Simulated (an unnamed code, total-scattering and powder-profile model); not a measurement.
**Reading a pair distribution function**

The sample is crystalline CoBiS3. G(r) = 4πr[ρ(r) − ρ₀] is calculated in real space: each pair gives a Gaussian of variance (Ui + Uj)(1 − δ₂/r² + Qbroad²r²) and weight bi bj/⟨b⟩², damped by exp(−(Qdamp r)²/2) and cut at Qmax. Settings: X-ray weights (bi = Z), Uiso Bi 0.0029, Co 0.0056, S 0.0067 Å², Qmax 20 Å⁻¹, Qdamp 0.02 Å⁻¹, Qbroad 0.01 Å⁻¹, δ₂ 2.5 Å², r up to 12.0 Å.

```text
 0.90  -0.62   1.00  -0.52   1.10  -0.68   1.20  -0.82
 1.30  -0.72   1.40  -0.84   1.50  -1.00   1.60  -0.94
 1.70  -1.01   1.80  -1.15   1.90  -1.17   2.00  -1.15
 2.10  -0.62   2.20   0.24   2.30   0.02   2.40  -1.21
 2.50  -1.80   2.60  -1.03   2.70   0.66   2.80   1.61
 2.90   0.22   3.00  -1.20   3.10   0.20   3.20   1.44
 3.30  -0.30   3.40  -1.56   3.50  -0.89   3.60  -1.42
 3.70  -1.84   3.80   0.71   3.90   1.99   4.00  -1.06
 4.10  -2.20   4.20   3.06   4.30   8.37   4.40   6.41
 4.50   0.02   4.60  -2.96   4.70  -1.69   4.80  -1.22
 4.90  -1.88   5.00  -0.63   5.10   0.57   5.20  -0.93
 5.30  -2.10   5.40  -0.51   5.50   1.47   5.60   1.45
 5.70  -1.07   5.80  -3.97   5.90  -2.74   6.00   2.02
 6.10   3.50   6.20   0.24   6.30  -2.44   6.40  -2.76
 6.50  -2.51   6.60  -1.91   6.70  -1.23   6.80  -0.45
 6.90   2.33   7.00   6.08   7.10   6.36   7.20   2.70
 7.30  -0.41   7.40  -0.12   7.50   0.97   7.60  -0.65
 7.70  -2.76   7.80  -1.98   7.90  -1.43   8.00  -2.65
 8.10  -0.07   8.20   4.71   8.30   2.81   8.40  -2.07
 8.50  -0.36   8.60   2.98   8.70   0.89   8.80  -1.46
 8.90  -1.19   9.00  -1.89   9.10  -2.15   9.20  -0.90
 9.30  -1.45   9.40  -1.11   9.50   3.39   9.60   5.76
 9.70   2.12   9.80  -2.26   9.90  -4.34  10.00  -4.59
10.10  -2.09  10.20   0.66  10.30  -0.14  10.40  -2.03
10.50  -1.54  10.60  -0.36  10.70  -0.92  10.80  -2.34
10.90  -0.57  11.00   6.12  11.10  10.76  11.20   6.91
11.30   0.99  11.40   0.14  11.50  -0.15  11.60  -3.23
11.70  -4.33  11.80  -2.41
```
(pairs of r in Å and G in Å⁻²)

**Question.** Assign the peaks at low r and give the coordination.

| maximum (Å) | G (Å⁻²) | heaviest pairs near it |
| --- | --- | --- |
| 2.24 | 0.3 | Co–S 2.172 to 2.239 Å, 5 per Co on average |
| 2.79 | 1.6 | Bi–S 2.782 Å, 4 per Bi on average |
| 3.19 | 1.5 | Bi–S 3.192 Å, 4 per Bi on average |
| 3.52 | -0.9 | S–S 3.500 to 3.540 Å, 5.3 per S on average; Co–S 3.410 Å, 1 per Co on average |
| 3.88 | 2.1 | Bi–Co 3.878 Å, 4 per Bi on average |

Weights bi bj/⟨b⟩² an atom pair: Bi–Bi 6.90, Bi–Co 2.24, Bi–S 1.33, Co–Co 0.73, Co–S 0.43, S–S 0.26.

Further pairs under 3.3 Å, not among the heaviest above: S–S 3.033 Å, 2.7 per S.

Below the shortest distance G follows −4πρ₀r with ρ₀ = 0.0487 Å⁻³, a slope of -0.612 Å⁻³. The cut at Qmax adds ripples of period 2π/Qmax = 0.31 Å.

The structure:

Space group P4mm (no. 99), a = 4.2895 Å, c = 5.5827 Å.

```csv
site,atom,x,y,z
1a,Bi,0,0,0.0282
1b,Co,1/2,1/2,0.5954
2c,S,0,1/2,0.7108
1b,S,1/2,1/2,0.2063
```

A made-up structure: cell and coordinates come from a PBE relaxation of a made-up starting structure.

Measured cost: 2 min on 4 threads of Arm Neoverse V1, shared host (unnamed code, cell relaxation, PBE, spin-polarised, CoBiS3, 5 atoms, k-mesh 6×6×6, cutoff 420 eV).

[Logs are printed without paths, hosts, clocks, repeated set-up lines and the standing remarks that a program may print on its own settings, such as how far it seeks lower states.]

[A formula made up here can match a known compound.]
